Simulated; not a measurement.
# One crystal, many levels of theory: TeMoS (2H monolayer (Janus))

Aim: the gap of TeMoS (2H monolayer (Janus)) at several levels of theory on one structure, with the time that each takes.

Calculated with an electronic-structure code; density functionals, hybrids and G0W0, plane waves, PAW.

Report form: the programs' logs are mostly left out.

In doubt: masses and optical values from hybrid runs of this build are listed as unsure, which bears on the screening that GW takes from such a start.

### Step 1. Starting point

The cell holds 3 atoms: 1 Mo, 1 S and 1 Te. Cell: a = 3.367 Å, b = 3.367 Å, c = 30.000 Å, α = 90.0°, β = 90.0°, γ = 120.0°. Vacuum lies along c.

The structure was relaxed with PBE. The runs that relaxed it are not among those shown. Spin-orbit coupling is left out unless a step names it. The default PAW set here is soft_2. Its files were made with PBE. The Coulomb interaction is cut off across the vacuum.

### Step 2. PBE on the 6×6×1 mesh

Levels along a band path and on the mesh show where this functional puts the band edges.

This step: DFT, PBE, plane waves, PAW.

The input, input.yaml:

```yaml
crystal:
  lattice:
    - [3.3671754282, 0.0, 0.0]
    - [-1.6835877141, 2.9160594598, 0.0]
    - [0.0, 0.0, 30.0]
  atoms:
    - { symbol: Mo, position: [0.3333333333, 0.6666666667, 0.5072013274] }
    - { symbol: S, position: [0.6666666667, 0.3333333333, 0.5562519844] }
    - { symbol: Te, position: [0.6666666667, 0.3333333333, 0.4437480156] }
  periodic: [true, true, false]
kpoints:
  mp_grid: { grid: [6, 6, 1] }
  band_path:
    path:
      - [0, 0, 0]
      - [0.5, 0, 0]
      - [0.3333333333333, 0.3333333333333, 0]
      - [0, 0, 0]
    npoints: 10
hamiltonian:
  xc: pbe
scf:
  occupations: { method: fermi_dirac, width: 0.02 }
  n_extra_bands: 5
output:
  eigenvalues: true
  write_density: true
  write_potential: true
  elf: true
  volumetric_format: npy
```

Run with:

```
$ dft run input.yaml --threads 3 --pin off --max-ram 92160MiB --backend cuda --events-out ev --progress --plain --runs-dir out --devices 1 --max-vram 13GiB
```

The job ended after 10 s (1 × NVIDIA H100 80GB HBM3 (shared by 6 runs) with 3 threads of AMD EPYC 7R13 (Zen 3), shared host; peak memory 1 GiB).

Numbers from this step:

- filled bands: 18
- gap: 0.9996 eV
- valence top at: Γ
- conduction bottom at: K
- least direct gap: 1.401 eV
- cell height: 30.00 Å
- thickness between outer atoms: 3.375 Å
- ionisation potential (top face): 5.848 eV
- electron affinity (top face): 4.848 eV

Over mesh and path the gap is 1.000 eV, from k = Γ to k = (0.333, 0.333, 0.000). The least direct gap found is 1.401 eV, at k = (0.333, 0.333, 0.000). The program's warnings for this run: xc potential rough in thin density.

### Step 3. PBE+SOC on the 9×9×1 mesh

This run has two-component orbitals with spin-orbit coupling.

This step: DFT, PBE with spin-orbit coupling, plane waves, PAW.

input.yaml, as its differences from that of step 2:

```diff
@@ -11,3 +11,3 @@
 kpoints:
-  mp_grid: { grid: [6, 6, 1] }
+  mp_grid: { grid: [9, 9, 1] }
   band_path:
@@ -23,3 +23,6 @@
   occupations: { method: fermi_dirac, width: 0.02 }
-  n_extra_bands: 5
+  n_extra_bands: 10
+magnetization:
+  noncollinear: true
+  spin_orbit: true
 output:
```

Run time: 18 s. Hardware: 1 × NVIDIA H100 80GB HBM3 (shared by 6 runs) with 3 threads; peak memory 1.4 GiB; 33 s of CPU time.

This step gave:

- filled bands: 36
- gap: 0.9814 eV
- valence top at: k = (0.050, 0.000, 0.000)
- conduction bottom at: K
- least direct gap: 1.289 eV
- cell height: 30.00 Å
- thickness between outer atoms: 3.375 Å
- ionisation potential (top face): 5.843 eV
- electron affinity (top face): 4.861 eV

Over mesh and path the gap is 0.981 eV, from k = (0.050, 0.000, 0.000) to k = (0.333, 0.333, 0.000). The least direct gap found is 1.289 eV, at k = (0.333, 0.333, 0.000). PBE+SOC against PBE: 0.981 − 1.000 = −0.019 eV. The runs also differ in mesh (6×6×1 and 9×9×1), and the valence top lies at another k point, so how much of this comes from spin-orbit coupling alone is not known. The program's warnings for this run: xc potential rough in thin density.

### Step 4. HSE06 on the 6×6×1 mesh

HSE06 mixes in a quarter of exact exchange at short range.

This step: DFT, HSE06, plane waves, PAW.

The input, input.yaml:

```yaml
crystal:
  lattice:
    - [3.3671754282, 0.0, 0.0]
    - [-1.6835877141, 2.9160594598, 0.0]
    - [0.0, 0.0, 30.0]
  atoms:
    - { symbol: Mo, position: [0.3333333333, 0.6666666667, 0.5072013274] }
    - { symbol: S, position: [0.6666666667, 0.3333333333, 0.5562519844] }
    - { symbol: Te, position: [0.6666666667, 0.3333333333, 0.4437480156] }
  periodic: [true, true, false]
kpoints:
  mp_grid: { grid: [6, 6, 1] }
  band_path:
    path: [[0.0, 0.0, 0.0], [0.5, 0.0, 0.0], [0.3333333333, 0.3333333333, 0.0]]
    npoints: 1
hamiltonian:
  xc: hse06
scf:
  occupations: { method: fixed }
  n_extra_bands: 5
  convergence: { dr2_threshold: 1.0e-10 }
output:
  eigenvalues: true
```

Elapsed: 39 s, on 1 × NVIDIA H100 80GB HBM3 (shared by 6 runs) with 3 threads; peak memory 1.6 GiB; 33 s of CPU time.

This step gave:

```yaml
gap: 1.459 eV
valence_top_at: Γ
conduction_bottom_at: K
least_direct_gap: 1.837 eV
ionisation_potential_top_face: 6.315 eV
electron_affinity_top_face: 4.855 eV
exact_exchange_fraction: 0.25
```

Over mesh and listed points the gap is 1.459 eV, from k = Γ to k = (0.333, 0.333, 0.000). The least direct gap found is 1.837 eV, at k = (0.333, 0.333, 0.000). HSE06 against PBE: 1.459 − 1.000 = +0.459 eV, with the same mesh, files and cutoff, and both edges at the same k points.

### Step 5. PBE0 on the 6×6×1 mesh

PBE0 mixes in a quarter of exact exchange at all distances.

This step: DFT, PBE0, plane waves, PAW.

input.yaml, as its differences from that of step 4:

```diff
@@ -16,3 +16,3 @@
 hamiltonian:
-  xc: hse06
+  xc: pbe0
 scf:
@@ -20,3 +20,2 @@
   n_extra_bands: 5
-  convergence: { dr2_threshold: 1.0e-10 }
 output:
```

Elapsed: 35 s, on 1 × NVIDIA H100 80GB HBM3 (shared by 6 runs) with 3 threads; peak memory 1.6 GiB; 37 s of CPU time.

This step gave:

- gap: 2.132 eV
- valence top at: Γ
- conduction bottom at: K
- least direct gap: 2.497 eV
- ionisation potential (top face): 6.677 eV
- electron affinity (top face): 4.544 eV
- exact-exchange fraction: 0.25

Over mesh and listed points the gap is 2.132 eV, from k = Γ to k = (0.333, 0.333, 0.000). The least direct gap found is 2.497 eV, at k = (0.333, 0.333, 0.000). PBE0 against HSE06: 2.132 − 1.459 = +0.673 eV, with the same mesh, files and cutoff, and both edges at the same k points.

### Step 6. G0W0@PBE, 9×9×1 mesh, 771 empty bands, screening to 110 eV

G0W0 replaces the xc potential by a self-energy built once from the orbitals of the start. Levels are corrected in the window of bands that the input names, at points of the mesh.

This step: G0W0 on PBE, plane waves, PAW.

input.yaml, as its differences from that of step 5:

```diff
@@ -11,12 +11,13 @@
 kpoints:
-  mp_grid: { grid: [6, 6, 1] }
-  band_path:
-    path: [[0.0, 0.0, 0.0], [0.5, 0.0, 0.0], [0.3333333333, 0.3333333333, 0.0]]
-    npoints: 1
+  mp_grid: { grid: [9, 9, 1] }
 hamiltonian:
-  xc: pbe0
+  xc: pbe
 scf:
   occupations: { method: fixed }
-  n_extra_bands: 5
-output:
-  eigenvalues: true
+  convergence: { dr2_threshold: 1.0e-10 }
+gw:
+  n_empty_bands: 771
+  ecut_chi: 110.0
+  qp_bands: [v2, c2]
+  qp_kpoints: band_edges
+  screening: { model: contour_deformation }
```

Elapsed: 5.1 min, on 1 × NVIDIA H100 80GB HBM3 (shared by 6 runs) with 3 threads; peak memory 3.4 GiB; 8.6 min of CPU time.

This step gave:

```yaml
bands_summed: 789
plane_waves_in_the_screening_matrix: 741
g0w0_gap_over_the_corrected_points: 1.718 eV
k_of_the_valence_top: 0, 0, 0
k_of_the_conduction_bottom: 0.3333, 0.3333, 0
starting_gap_on_the_mesh: 0.9997 eV
z_at_the_valence_top: 0.6963
z_at_the_conduction_bottom: 0.6891
least_direct_g0w0_gap_over_the_corrected_points: 2.007 eV
```

Over all 12 irreducible mesh points the G0W0 gap is 1.718 eV, from k = Γ to k = (0.333, 0.333, 0.000). The PBE gap of this run on the mesh is 1.000 eV. The two states that bound the G0W0 gap lie that far apart at the start, so the correction of the gap is 1.718 − 1.000 = +0.718 eV.

### Step 7. G0W0@HSE06, 9×9×1 mesh, 358 empty bands, screening to 66 eV

This step: G0W0 on HSE06, plane waves, PAW.

input.yaml, as its differences from that of step 6:

```diff
@@ -13,9 +13,8 @@
 hamiltonian:
-  xc: pbe
+  xc: hse06
 scf:
   occupations: { method: fixed }
-  convergence: { dr2_threshold: 1.0e-10 }
 gw:
-  n_empty_bands: 771
-  ecut_chi: 110.0
+  n_empty_bands: 358
+  ecut_chi: 66.0
   qp_bands: [v2, c2]
```

Wall time 2 min (1 × NVIDIA H100 80GB HBM3 (shared by 6 runs) with 3 threads); peak memory 2.6 GiB.

Numbers from this step:

```
bands summed                                    : 376
plane waves in the screening matrix             : 351
G0W0 gap over the corrected points              : 1.887 eV
k of the valence top                            : 0, 0, 0
k of the conduction bottom                      : 0.3333, 0.3333, 0
starting gap on the mesh                        : 1.458 eV
Z at the valence top                            : 0.7353
Z at the conduction bottom                      : 0.7289
least direct G0W0 gap over the corrected points : 2.210 eV
```

Over all 12 irreducible mesh points the G0W0 gap is 1.887 eV, from k = Γ to k = (0.333, 0.333, 0.000). The HSE06 gap of this run on the mesh is 1.458 eV. The two states that bound the G0W0 gap lie that far apart at the start, so the correction of the gap is 1.887 − 1.458 = +0.429 eV. G0W0@HSE06 against G0W0@PBE with 376 bands (a further run, in the table below): 1.887 − 1.712 = +0.175 eV, with the same mesh, files and cutoffs, and both edges at the same k points.

### Step 8. The ladder

Each gap is the least one over the points named; times are wall times on shared hosts, not benchmarks. A G0W0 time includes the run's own self-consistent start. Runs with listed points see these and the mesh alone, so an edge that moves elsewhere is missed. Rows marked * are further runs, not shown as steps, whose inputs differ from the G0W0 step on the same start in the columns given; solver thresholds can differ too.

| level | mesh | files, cutoff | bands summed, screening | points | gap (eV) | valence top | conduction bottom | least direct gap (eV) | time |
| --- | --- | --- | --- | --- | --- | --- | --- | --- | --- |
| PBE | 6×6×1 | soft_2 PAW, 420 eV | - | mesh and path | 1.000 | Γ | (0.333, 0.333, 0.000) | 1.401 | 10 s |
| PBE+SOC | 9×9×1 | soft_2 PAW, 420 eV | - | mesh and path | 0.981 | (0.050, 0.000, 0.000) | (0.333, 0.333, 0.000) | 1.289 | 18 s |
| HSE06 | 6×6×1 | soft_2 PAW, 420 eV | - | mesh and listed points | 1.459 | Γ | (0.333, 0.333, 0.000) | 1.837 | 39 s |
| PBE0 | 6×6×1 | soft_2 PAW, 420 eV | - | mesh and listed points | 2.132 | Γ | (0.333, 0.333, 0.000) | 2.497 | 35 s |
| G0W0@PBE* | 9×9×1 | soft_2 PAW, 420 eV | 144, 33 eV | all 12 irreducible mesh points | 1.749 | Γ | (0.333, 0.333, 0.000) | 2.011 | 33 s |
| G0W0@PBE* | 9×9×1 | soft_2 PAW, 420 eV | 376, 66 eV | all 12 irreducible mesh points | 1.712 | Γ | (0.333, 0.333, 0.000) | 2.005 | 71 s |
| G0W0@PBE | 9×9×1 | soft_2 PAW, 420 eV | 789, 110 eV | all 12 irreducible mesh points | 1.718 | Γ | (0.333, 0.333, 0.000) | 2.007 | 5.1 min |
| G0W0@PBE* | 3×3×1 | soft_2 PAW, 420 eV | 376, 66 eV | all 3 irreducible mesh points | 1.612 | Γ | (0.333, 0.333, 0.000) | 1.871 | 18 s |
| G0W0@PBE* | 6×6×1 | soft_2 PAW, 420 eV | 376, 66 eV | all 7 irreducible mesh points | 1.701 | Γ | (0.333, 0.333, 0.000) | 1.998 | 42 s |
| G0W0@HSE06 | 9×9×1 | soft_2 PAW, 420 eV | 376, 66 eV | all 12 irreducible mesh points | 1.887 | Γ | (0.333, 0.333, 0.000) | 2.210 | 2 min |

### Step 9. Summary of results

```json
{
 "PBE, over mesh and path": "1.000 eV",
 "PBE+SOC, over mesh and path": "0.981 eV",
 "HSE06, over mesh and listed points": "1.459 eV",
 "PBE0, over mesh and listed points": "2.132 eV",
 "G0W0@PBE (789 bands, 9×9×1), over all 12 irreducible mesh points": "1.718 eV",
 "G0W0@HSE06, over all 12 irreducible mesh points": "1.887 eV",
 "known limits": "finite bands, screening cutoff and k mesh; no spin-orbit coupling in G0W0; screening cutoff under 40 eV in some runs; crude mesh"
}
```

The rows run from 0.981 eV (PBE+SOC) to 2.132 eV (PBE0). They differ in mesh, bands and screening cutoff of G0W0 and the points over which the gap was sought as well as in level, so only pairs that share these are like for like. HSE06 against PBE: 1.459 − 1.000 = +0.459 eV, with the same mesh, files and cutoff, and both edges at the same k points. PBE0 against HSE06: 2.132 − 1.459 = +0.673 eV, with the same mesh, files and cutoff, and both edges at the same k points. G0W0@HSE06 against G0W0@PBE with 376 bands: 1.887 − 1.712 = +0.175 eV, with the same mesh, files and cutoffs, and both edges at the same k points. G0W0@PBE (789 bands, 9×9×1) moves the gap of its own start on the mesh by 1.718 − 1.000 = +0.718 eV, between the same two levels. Both edges that PBE shows over mesh and path lie at k points where levels were corrected. Levels at other points were not corrected, so a lower G0W0 gap elsewhere in the zone is not ruled out. G0W0@HSE06 moves the gap of its own start on the mesh by 1.887 − 1.458 = +0.429 eV, between the same two levels. Both edges that HSE06 shows over mesh and listed points lie at k points where levels were corrected. Levels at other points were not corrected, so a lower G0W0 gap elsewhere in the zone is not ruled out. What spin-orbit coupling does to the G0W0 levels was not computed, so no sum with the G0W0 gap is formed. For G0W0@PBE: from 144 bands and 33 eV to 789 bands and 110 eV the gap moves by 1.718 − 1.749 = −0.031 eV (rung by rung 1.749, 1.712, 1.718 eV); bands and screening cutoff rise together, so their parts are not told apart. The gap turns back along the series (1.749, 1.712, 1.718 eV), so no line is drawn and the limit is not known. The other G0W0 rows are shown at one basis each (376 bands), so their distance from the limit is not known here. With the 3×3×1 mesh in place of the 9×9×1 mesh and all else as in the G0W0@PBE row with 376 bands, the gap differs by 1.612 − 1.712 = −0.100 eV, and that of the start by 1.031 − 1.000 = +0.031 eV. With the 6×6×1 mesh in place of the 9×9×1 mesh and all else as in the G0W0@PBE row with 376 bands, the gap differs by 1.701 − 1.712 = −0.011 eV, and that of the start by 1.000 − 1.000 = +0.000 eV. The G0W0 runs are scalar-relativistic. G0W0 is shown with one set of atomic data (soft_2 PAW), so the error from the files is not known here. A screening cutoff under 40 eV is crude: G0W0@PBE with 144 bands at 33 eV. The 3×3×1 mesh is crude for this cell: the images of its supercell lie only 10 Å apart.

[Paths, hosts, dates, memory and timing lines, banners, echoed tables and standing remarks are left out of the program output.]

[Logs are printed without paths, hosts, clocks, repeated set-up lines and the standing remarks that a program may print on its own settings, such as how far it seeks lower states.]

[Runs of the session that timed out or met a known fault of the program may be left out.]

[Cells called generated may have been cut or substituted from an entry of the Crystallography Open Database or the Materials Project.]

[Hosts, paths, dates, database ids (printed as entryN), source tags and the programs' standing remarks are cut or masked in the printed files.]
